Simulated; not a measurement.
**Al2InSb2As (zincblende [001] superlattice): converging the G0W0 gap**

Wanted: a G0W0 gap for Al2InSb2As (zincblende [001] superlattice) that is converged in bands and cutoff, or an estimate of the limit.

Calculated with an electronic-structure code; G0W0 on PBEsol, plane waves, PAW; PAW set soft_1.

## (1) Starting point

The cell holds 12 atoms: 2 In, 2 As, 4 Al and 4 Sb. Cell: a = 4.346 Å, b = 4.330 Å, c = 18.345 Å, α = 90.0°, β = 90.0°, γ = 90.0°. It derives from InAs. Regions: InAs, 4 atoms (2 In and 2 As); AlSb, 8 atoms (4 Al and 4 Sb). The structure's axis is c.

The structure was relaxed with PBEsol. The runs that relaxed it are not among those shown. Spin-orbit coupling is left out unless a step names it.

## (2) 364 empty bands, screening to 60 eV

G0W0 replaces the xc potential by the self-energy, built once from these orbitals. Only a window of levels is corrected, while the sums run over the empty bands that the input names. This step takes PAW set soft_1 files.

File input.yaml:

```yaml
crystal:
  lattice:
    - [4.3461366241, 0.0, 0.0]
    - [0.0, 4.3295074233, 0.0]
    - [0.0, 0.0, 18.3449029213]
  atoms:
    - { symbol: In, position: [0.0, 0.0, 0.0484018923] }
    - { symbol: As, position: [0.5, 0.0, 0.1303453711] }
    - { symbol: In, position: [0.5, 0.5, 0.2128418106] }
    - { symbol: As, position: [0.0, 0.5, 0.2957213601] }
    - { symbol: Al, position: [0.0, 0.0, 0.3660373664] }
    - { symbol: Sb, position: [0.5, 0.0, 0.4495942021] }
    - { symbol: Al, position: [0.5, 0.5, 0.5336805127] }
    - { symbol: Sb, position: [0.0, 0.5, 0.6176473286] }
    - { symbol: Al, position: [0.0, 0.0, 0.7019290415] }
    - { symbol: Sb, position: [0.5, 0.0, 0.7858660113] }
    - { symbol: Al, position: [0.5, 0.5, 0.8703319099] }
    - { symbol: Sb, position: [0.0, 0.5, 0.9532408047] }
kpoints:
  mp_grid: { grid: [4, 4, 2] }
hamiltonian:
  xc: pbesol
  pseudopotentials: { kind: paw, paw: { folder: soft_1 }, xc_functional: pbe }
scf:
  occupations: { method: fixed }
gw:
  n_empty_bands: 364
  ecut_chi: 60
  qp_bands: [v4, c4]
  qp_kpoints: band_edges
  screening: { model: contour_deformation }
```

On the command line:

```bash
dft run input.yaml --threads 3 --pin off --max-ram 92160MiB --backend cuda --events-out ev --progress --plain --runs-dir out --devices 1 --max-vram 13GiB
```

Numbers of over 12 decimals in the logs are rounded to 6 here.

Log:

```text
GPUs: using 1 of 1 available (devices: 1).
Engine: dft, x86_64-unknown-linux-gnu
Pseudopotentials: kind: paw
Pseudopotential: In, paw, valence charge 13, recommended cutoff 420 eV (normal), soft_1/In.paw
Pseudopotential: As, paw, valence charge 15, recommended cutoff 420 eV (normal), soft_1/As.paw
Pseudopotential: Al, paw, valence charge 3, recommended cutoff 420 eV (normal), soft_1/Al.paw
Pseudopotential: Sb, paw, valence charge 15, recommended cutoff 420 eV (normal), soft_1/Sb.paw
Functional definition: PBEsol
  exchange = pbesol_x
  correlation = pbesol_c
device memory: the entry about to start is reckoned to put 4.7 GiB on a device that reports 53.2 GiB free (of which the cap on the GPU budget leaves the run 13.0 GiB)
GPU FFT provider: cuFFT
GPU libraries: cuBLAS 13.8.2, cuFFT 12.4.0, cuSOLVER 12.3.4
Crystal: 12 atoms, lattice volume = 345.189 Å³
Basis set: ecut = 420 eV, 6761 PW (Γ)
Bands: 77, of which v1, the nominal top of the filled ones, is band 64 counted from 1 (63 counted from 0)
Symmetry: 4 space group operations
Space group: Pmm2 (ITA 25), of the structure as read, at distance tolerance 7.0e-5 Å
k-points: 18 of 32
Non-local potential: In, projectors of the file, l = 0: 2, l = 1: 2, l = 2: 2, l = 3: 1
Non-local potential: As, projectors of the file, l = 0: 2, l = 1: 2, l = 2: 3, l = 3: 1
Non-local potential: Al, projectors of the file, l = 0: 2, l = 1: 2, l = 2: 1
Non-local potential: Sb, projectors of the file, l = 0: 2, l = 1: 2, l = 2: 2, l = 3: 1
PAW form: soft (Blöchl's): semilocal exchange-correlation on the pseudo side does not see the compensation charge
PAW frozen core: In, regenerated for the run's functional, and the local potential with it (the file was generated under x = pbe(κ = 0.804, μ = 0.219515), c = pbe(β = 0.066725))
PAW frozen core: As, regenerated for the run's functional, and the local potential with it (the file was generated under x = pbe(κ = 0.804, μ = 0.219515), c = pbe(β = 0.066725))
PAW frozen core: Al, regenerated for the run's functional, and the local potential with it (the file was generated under x = pbe(κ = 0.804, μ = 0.219515), c = pbe(β = 0.066725))
PAW frozen core: Sb, regenerated for the run's functional, and the local potential with it (the file was generated under x = pbe(κ = 0.804, μ = 0.219515), c = pbe(β = 0.066725))
PAW one-centre angular grid: In, 590 points (default); XC on 64 Gauss nodes
PAW one-centre angular grid: As, 590 points (default); XC on 64 Gauss nodes
PAW one-centre angular grid: Al, 110 points (default); XC on 64 Gauss nodes
PAW one-centre angular grid: Sb, 590 points (default); XC on 64 Gauss nodes
Initial density: superposition of atomic densities (chi_scale 0.1, normalization cell, long waves kept (reshape's long-wave potential 0.45 eV rms))
Initial wavefunctions: pseudopotential atomic-orbital guess
GPU buffer pool allocated for 112500 grid points (all kernels)
GPU transforms: local potential and band sums: pruned to the plane-wave sphere, on 30×30×125
Functional: x = pbesol(κ = 0.804, μ = 0.123457), c = pbesol(β = 0.046)
SCF iter   1: F=—  HF=-48410.206325 eV  |F-HF|=—  |Δ(HF+E_count)|=         —  Δρ=2.82e-2  dr2=4.84e0  ethr=3.10e-3  ⟨swp⟩=5.0  Hψ=4702  notcnv=0  defer=172
preconditioner: auto → Resta (q_TF=auto, 2.313 Å⁻¹)  ε∞=3.5  [insulator: Δε(μ)=0.704 eV  Ē_g=10.378 eV  n_scr=84 (ndim 8)  ℏωp=16.5 eV  f_vac=0.000  ε∞_Penn≈3.5]
SCF iter   2: F=—  HF=-48409.609868 eV  |F-HF|=—  |Δ(HF+E_count)|=   5.96e-1  Δρ=1.67e-2  dr2=1.20e0  ethr=3.10e-3  ⟨swp⟩=2.6  Hψ=1729  notcnv=0  defer=165
SCF iter   3: F=—  HF=-48409.432404 eV  |F-HF|=—  |Δ(HF+E_count)|=   1.77e-1  Δρ=8.04e-3  dr2=3.68e-1  ethr=9.39e-4  ⟨swp⟩=2.6  Hψ=1503  notcnv=0  defer=194
SCF iter   4: F=—  HF=-48409.378530 eV  |F-HF|=—  |Δ(HF+E_count)|=   5.39e-2  Δρ=1.07e-3  dr2=7.53e-3  ethr=2.88e-4  ⟨swp⟩=2.2  Hψ=1639  notcnv=0  defer=197
SCF iter   5: F=—  HF=-48409.382275 eV  |F-HF|=—  |Δ(HF+E_count)|=   3.74e-3  Δρ=4.89e-4  dr2=1.47e-3  ethr=5.88e-6  ⟨swp⟩=2.6  Hψ=2507  notcnv=0  defer=198
SCF iter   6: F=—  HF=-48409.382911 eV  |F-HF|=—  |Δ(HF+E_count)|=   6.37e-4  Δρ=1.59e-4  dr2=4.78e-4  ethr=1.15e-6  ⟨swp⟩=2.1  Hψ=2455  notcnv=0  defer=198
SCF iter   7: F=—  HF=-48409.382947 eV  |F-HF|=—  |Δ(HF+E_count)|=   3.55e-5  Δρ=6.35e-5  dr2=7.19e-5  ethr=3.74e-7  ⟨swp⟩=2.0  Hψ=2415  notcnv=0  defer=182
SCF iter   8: F=—  HF=-48409.382958 eV  |F-HF|=—  |Δ(HF+E_count)|=   1.14e-5  Δρ=2.59e-5  dr2=8.68e-6  ethr=5.62e-8  ⟨swp⟩=2.0  Hψ=2475  notcnv=0  defer=127
SCF iter   9: F=—  HF=-48409.382960 eV  |F-HF|=—  |Δ(HF+E_count)|=   2.17e-6  Δρ=9.35e-6  dr2=4.57e-7  ethr=6.78e-9  ⟨swp⟩=2.0  Hψ=2423  notcnv=0  defer=127
SCF iter  10: F=-48409.382961 eV  HF=-48409.382961 eV  |F-HF|=4.30e-8  |Δ(HF+E_count)|=   5.01e-7  Δρ=3.09e-6  dr2=4.74e-8  ethr=7.81e-11  ⟨swp⟩=12.6  Hψ=6041  notcnv=0
SCF 1 converged in 10 iterations: F = -48409.382961 eV  dr2 = 4.74e-8
  greatest PAW one-centre occupation: 0.999 electrons in one spin orbital (limit 2), on the As atom at site 1 (counted from 0), in its partial waves of l = 2
device memory: the entry about to start is reckoned to put 5.7 GiB (of the 5.8 GiB reckoned in all, the device holds 0.2 GiB already) on a device that reports 53.0 GiB free (of which the cap on the GPU budget leaves the run 12.8 GiB)
NSCF: frozen V_eff on 18 k-points
the band table was solved once the SCF had ended and its energy, with any forces and stress, was formed, with the checks that follow a solve (5274 applications of the Hamiltonian). They found nothing against the state; the energy, forces and stress were not computed again (output.eigenvalues in the input reference)
device memory: the entry about to start is reckoned to put 7.5 GiB on a device that reports 53.2 GiB free (of which the cap on the GPU budget leaves the run 13.0 GiB)
NSCF: frozen V_eff on 18 k-points
G₀W₀ screening: q 1/18
[... further progress lines ...]
SCF converged after 10 iterations
Free energy (F): -48409.382961 eV
Harris-Foulkes:  -48409.382961 eV  (|F-HF|=4.30e-8)
Internal energy: -48409.382961 eV  (E = F + TS)
E sigma→0 (E₀):  -48409.382961 eV
Fermi energy:    6.697307 eV
--- Per-component energies (eV) ---
  E_band       = -1487.801987
  E_kinetic    = 1378.451725
  E_local      = -17622.249742  (includes V_loc(G=0)·N_el)
  E_nonlocal   = 1487.194978
  E_hartree    = 8159.146483
  E_xc         = -959.251097
  E_vxc        = -799.638277  (∫ρ·V_xc dr)
  E_paw        = -31930.921395  (= ΣΔE_a)
  E_vpaw       = -2249.847617  (= ΣTr[D̂ρ^β])
  E_aug_tail   = 0.000799  (compensation charges beyond the density's cutoff)
  E_ewald      = -8925.563355
  E_core_change = 3.808644  (= ΣΔE_core)
  E_smearing   = -0.000000  (= −TS)
  E_closure    = -0.000000  (closes the sum)
  Σ components = -48409.382961   (vs F -48409.382961, Δ=0.00e0)
--- Band table (eV; the first three rows and the last of 18) ---
  k-point 0: bands = [... 60 lower, 5.9182, 6.5063, 6.5498, 6.6973, 7.2618, 7.6400, 7.9249, 8.0181, ... 9 higher]
  k-point 1: bands = [... 60 lower, 6.1451, 6.2093, 6.3385, 6.5906, 7.6137, 7.7507, 7.9638, 8.1152, ... 9 higher]
  k-point 2: bands = [... 60 lower, 5.8171, 5.8476, 5.9728, 6.3353, 7.8003, 8.1591, 8.3276, 8.6189, ... 9 higher]
  k-point 17: bands = [... 60 lower, 4.1763, 4.1984, 4.2149, 4.2435, 8.1367, 8.1582, 8.3116, 8.3187, ... 9 higher]
--- G₀W₀: contour deformation, 7 samples at zero and on the imaginary axis and 1 off it, 32 q-points, 364 empty bands' worth ---
  eigenvalues of the whole cell's RPA ε∞ on this k-mesh (on a slab, of 1 + 4πα/V) = 18.3832, 23.8738, 28.9225; static W/v taken at q = 0 is 0.033641
  gw.qp_kpoints: band_edges: 12 of 18 stored k-points solved, in 1 pass; an edge of the gap read off the rows below is read off those points alone
    valence top: of the k-points left out ik 8 came nearest to being solved in a further pass, in band 64 (counted from 1, as in the quasiparticle table): it holds the edge there only if its correction is more favourable than any solved in that band by at least 1.020 eV; those differ by 0.159 eV
    conduction bottom: of the k-points left out ik 11 came nearest to being solved in a further pass, in band 65 (counted from 1, as in the quasiparticle table): it holds the edge there only if its correction is more favourable than any solved in that band by at least 0.693 eV; those differ by 0.354 eV
    ik  band        ε_KS         Σx   Σc(E_QP)       V_xc       Z   E_QP_lin       E_QP  E_QP is
     0    61      5.9182   -14.3293     1.3896   -12.7687  0.7441     5.7461     5.7473  root
     0    62      6.5063   -14.6184     0.8413   -13.7176  0.7562     6.4467     6.4469  root
     0    63      6.5498   -15.0206     1.2034   -13.7126  0.7533     6.4449     6.4453  root
     0    64      6.6973   -14.8858     1.1231   -13.6746  0.7550     6.6090     6.6092  root
     0    65      7.2618   -10.4778    -3.0477   -14.0455  0.7653     7.8112     7.7819  root
     0    66      7.6400    -5.9025    -3.5440    -9.6452  0.7623     7.8403     7.8387  root
     0    67      7.9249    -6.1536    -3.5265    -9.8905  0.7610     8.1373     8.1354  root
     0    68      8.0181    -6.7471    -3.5739   -10.5792  0.7610     8.2795     8.2763  root
     1    61      6.1451   -14.7166     1.3399   -13.2296  0.7472     5.9973     5.9981  root
     1    62      6.2093   -15.1189     1.3312   -13.6703  0.7477     6.0914     6.0919  root
     1    63      6.3385   -14.5263     1.2238   -13.1682  0.7515     6.2036     6.2043  root
     1    64      6.5906   -14.6543     1.1209   -13.4376  0.7538     6.4945     6.4949  root
     1    65      7.6137    -6.0942    -3.5297    -9.8402  0.7615     7.8321     7.8301  root
     1    66      7.7507    -7.4232    -3.2660   -10.9514  0.7641     8.0160     8.0129  root
     1    67      7.9638    -8.8089    -3.1317   -12.2781  0.7594     8.3072     8.3012  root
     1    68      8.1152    -6.4429    -3.5832   -10.2701  0.7568     8.3619     8.3591  root
     2    61      5.8171   -14.5374     1.1808   -13.2335  0.7483     5.6935     5.6940  root
     2    62      5.8476   -14.6013     1.4676   -12.9606  0.7434     5.6734     5.6746  root
     2    63      5.9728   -14.4289     1.1167   -13.1949  0.7500     5.8550     5.8555  root
     2    64      6.3353   -14.9545     1.3031   -13.5231  0.7501     6.2064     6.2070  root
     2    65      7.8003    -9.3724    -3.1887   -12.9895  0.7623     8.2409     8.2288  root
     2    66      8.1591    -7.6192    -3.5162   -11.4723  0.7613     8.5021     8.4960  root
     2    67      8.3276    -7.0441    -3.6037   -10.9587  0.7581     8.6436     8.6385  root
     2    68      8.6189    -6.5966    -3.7110   -10.5851  0.7543     8.9003     8.8963  root
[...]
17    61      4.1763   -14.1935     1.9736   -11.9710  0.7193     3.9241     3.9274  root
    17    62      4.1984   -14.1265     1.9716   -11.8898  0.7194     3.9294     3.9333  root
    17    63      4.2149   -13.9628     1.9379   -11.7645  0.7195     3.9509     3.9546  root
    17    64      4.2435   -13.8831     1.8656   -11.7709  0.7220     3.9936     3.9969  root
    17    65      8.1367    -5.7868    -3.5446    -9.5157  0.7622     8.3224     8.3210  root
    17    66      8.1582    -5.7921    -3.5327    -9.5104  0.7630     8.3453     8.3438  root
    17    67      8.3116    -7.2533    -3.4343   -10.9625  0.7607     8.5900     8.5864  root
    17    68      8.3187    -6.1789    -3.5222    -9.8965  0.7664     8.5156     8.5140  root
```

It took 83 s on 1 × NVIDIA H100 80GB HBM3 (shared by 6 runs) with 3 threads of AMD EPYC 7R13 (Zen 3), shared host; peak memory 2.5 GiB.

This step gave:

* bands summed: 428
* RPA ε∞ on this mesh (eigenvalues): 18.38, 23.87, 28.92
* plane waves in the screening matrix: 347
* q-points in the mesh: 32
* G0W0 gap on the mesh: 1.173 eV
* k of the valence top: 0, 0, 0
* k of the conduction bottom: 0, 0, 0
* starting gap on the mesh: 0.5645 eV
* Z at the valence top: 0.7550
* Z at the conduction bottom: 0.7653
* least direct G0W0 gap on the computed points: 1.173 eV

The gap on the mesh goes from 0.56 eV to 1.17 eV, a correction of +0.61 eV. Between the two edge states, bare exchange in place of the xc potential would open the gap by 4.78 eV, and correlation takes back 4.17 eV.

## (3) 1439 empty bands, screening to 150 eV

Bands and screening cutoff are moved together, since each hides the error of the other.

input.yaml: that of step 2 with these lines changed.

```diff
@@ -26,4 +26,4 @@
 gw:
-  n_empty_bands: 364
-  ecut_chi: 60
+  n_empty_bands: 1439
+  ecut_chi: 150.0
   qp_bands: [v4, c4]
```

Log:

```text
GPUs: using 1 of 1 available (devices: 1).
[...]
GPU FFT provider: cuFFT
GPU libraries: cuBLAS 13.8.2, cuFFT 12.4.0, cuSOLVER 12.3.4
Crystal: 12 atoms, lattice volume = 345.189 Å³
Basis set: ecut = 420 eV, 6761 PW (Γ)
Bands: 77, of which v1, the nominal top of the filled ones, is band 64 counted from 1 (63 counted from 0)
Symmetry: 4 space group operations
[...]
k-points: 18 of 32
[...]
GPU buffer pool allocated for 112500 grid points (all kernels)
[...]
SCF iter   1: F=—  HF=-48410.206325 eV  |F-HF|=—  |Δ(HF+E_count)|=         —  Δρ=2.82e-2  dr2=4.84e0  ethr=3.10e-3  ⟨swp⟩=5.0  Hψ=4702  notcnv=0  defer=172
[...]
SCF iter  10: F=-48409.382961 eV  HF=-48409.382961 eV  |F-HF|=4.30e-8  |Δ(HF+E_count)|=   5.01e-7  Δρ=3.09e-6  dr2=4.74e-8  ethr=7.81e-11  ⟨swp⟩=12.6  Hψ=6041  notcnv=0
SCF 1 converged in 10 iterations: F = -48409.382961 eV  dr2 = 4.74e-8
[...]
NSCF: frozen V_eff on 18 k-points
[...]
G₀W₀ screening: q 1/18
[... further progress lines ...]
SCF converged after 10 iterations
Free energy (F): -48409.382961 eV
[...]
Internal energy: -48409.382961 eV  (E = F + TS)
E sigma→0 (E₀):  -48409.382961 eV
Fermi energy:    6.697307 eV
[...]
--- Band table (eV; the first three rows and the last of 18) ---
  k-point 0: bands = [... 60 lower, 5.9182, 6.5063, 6.5498, 6.6973, 7.2618, 7.6400, 7.9249, 8.0181, ... 9 higher]
  k-point 1: bands = [... 60 lower, 6.1451, 6.2093, 6.3385, 6.5906, 7.6137, 7.7507, 7.9638, 8.1152, ... 9 higher]
  k-point 2: bands = [... 60 lower, 5.8171, 5.8476, 5.9728, 6.3353, 7.8003, 8.1591, 8.3276, 8.6189, ... 9 higher]
  k-point 17: bands = [... 60 lower, 4.1763, 4.1984, 4.2149, 4.2435, 8.1367, 8.1582, 8.3116, 8.3187, ... 9 higher]
[...]
`?` marks the rows in doubt; gw_qp.tsv's column doubts and the gw_qp event give each row's grounds
[...]
0    61      5.9182   -14.3293     1.0718   -12.7687  0.7422     5.4065     5.4294  root
     0    62      6.5063   -14.6184     0.4580   -13.7176  0.7536     6.0497     6.0635  root
     0    63      6.5498   -15.0206     0.8263   -13.7126  0.7507     6.0476     6.0681  root
     0    64      6.6973   -14.8858     0.7471   -13.6746  0.7526     6.2160     6.2333  root
     0    65      7.2618   -10.4778    -3.4225   -14.0455  0.7633     7.4077     7.4070  root
     0    66      7.6400    -5.9025    -3.7261    -9.6452  0.7615     7.6566     7.6566  root
     0    67      7.9249    -6.1536    -3.7089    -9.8905  0.7600     7.9529     7.9529  root
     0    68      8.0181    -6.7471    -3.7932   -10.5792  0.7598     8.0571     8.0570  root
[...]
4    61      5.6102   -14.4513     1.2542   -12.6816  0.7391     5.0634     5.0946  root ?
[...]
12    62      5.6628   -14.4333     1.2310   -12.6883  0.7400     5.1179     5.1488  root ?
[...]
13    62      5.6628   -14.4332     1.2309   -12.6882  0.7399     5.1179     5.1487  root ?
[...]
17    65      8.1367    -5.7868    -3.7276    -9.5157  0.7613     8.1381     8.1381  root
    17    66      8.1582    -5.7921    -3.7211    -9.5104  0.7621     8.1554     8.1554  root
    17    67      8.3116    -7.2533    -3.6792   -10.9625  0.7592     8.3416     8.3415  root
    17    68      8.3187    -6.1789    -3.7258    -9.8965  0.7655     8.3104     8.3104  root
```

The job ended after 4.7 min (1 × NVIDIA H100 80GB HBM3 (shared by 6 runs) with 3 threads; peak memory 10 GiB).

Numbers from this step:

```yaml
bands_summed: 1503
rpa_eps_infinity_on_this_mesh_eigenvalues: 18.37, 23.86, 28.92
plane_waves_in_the_screening_matrix: 1453
q_points_in_the_mesh: 32
g0w0_gap_on_the_mesh: 1.174 eV
k_of_the_valence_top: 0, 0, 0
k_of_the_conduction_bottom: 0, 0, 0
starting_gap_on_the_mesh: 0.5645 eV
z_at_the_valence_top: 0.7526
z_at_the_conduction_bottom: 0.7633
least_direct_g0w0_gap_on_the_computed_points: 1.174 eV
```

Against the run with 4×4×2 mesh, 364 empty bands, screening to 60 eV, PAW set soft_1 files, the gap moves by +0.001 eV.

## (4) Convergence and cost

Times are wall times on 1 × NVIDIA H100 80GB HBM3 (shared by 6 runs) with 3 threads of AMD EPYC 7R13 (Zen 3), shared host, good to a factor of about two.

| mesh | files | frequency | bands summed | cutoff (eV) | start (eV) | G0W0 (eV) | time | host memory (GiB) |
| --- | --- | --- | --- | --- | --- | --- | --- | --- |
| 4×4×2 | PAW set soft_1 | contour deformation | 428 | 60 | 0.565 | 1.173 | 83 s | 2.5 |
| 4×4×2 | PAW set soft_1 | contour deformation | 1503 | 150 | 0.565 | 1.174 | 4.7 min | 10 |

How the two edges are built up, in eV (the quasiparticle level is the starting level plus Σx plus Σc less Vxc):

| run | edge | start | Σx | Σc | Vxc | Z | QP |
| --- | --- | --- | --- | --- | --- | --- | --- |
| 428 bands | valence top | 6.70 | -14.89 | 1.12 | -13.67 | 0.76 | 6.61 |
| 428 bands | conduction bottom | 7.26 | -10.48 | -3.05 | -14.05 | 0.77 | 7.78 |
| 1503 bands | valence top | 6.70 | -14.89 | 0.75 | -13.67 | 0.75 | 6.23 |
| 1503 bands | conduction bottom | 7.26 | -10.48 | -3.42 | -14.05 | 0.76 | 7.41 |

## (5) Outcome

```json
{
  "428 bands, 60 eV": "1.173 eV",
  "1503 bands, 150 eV": "1.174 eV",
  "estimated limit in bands and cutoff": "1.17 eV",
  "mesh and start": "4×4×2, PBEsol"
}
```

What this shows: A line in one over the bands through the two rungs gives 1.17 eV, +0.0004 eV from the top rung; with two points alone it is an unchecked estimate. The rungs stand 0.00 eV (428 bands) and 0.00 eV (1503 bands) from it. From 428 to 1503 bands the gap moves by +0.001 eV while the time grows 3.4-fold. Σc changes by −0.38 eV at the valence top and −0.37 eV at the conduction bottom, so the levels themselves move more than the gap between them. The 4×4×2 mesh is coarse for this cell (its supercell is 17 Å along the shortest edge). The RPA ε∞ on it, from the PBEsol start, is 18.37, 23.86 and 28.92; such meshes misread the long-range screening, most where the gap is narrow. The many-body steps are scalar-relativistic: spin-orbit coupling is not in them.

[Paths, hosts, dates, memory and timing lines, banners, echoed tables and standing remarks are left out of the program output.]

[Logs are printed without paths, hosts, clocks, repeated set-up lines and the standing remarks that a program may print on its own settings, such as how far it seeks lower states.]

[Runs of the session that timed out or met a known fault of the program may be left out.]

[Cells called generated may have been cut or substituted from an entry of the Crystallography Open Database or the Materials Project.]

[Hosts, paths, dates, database ids (printed as entryN), source tags and the programs' standing remarks are cut or masked in the printed files.]
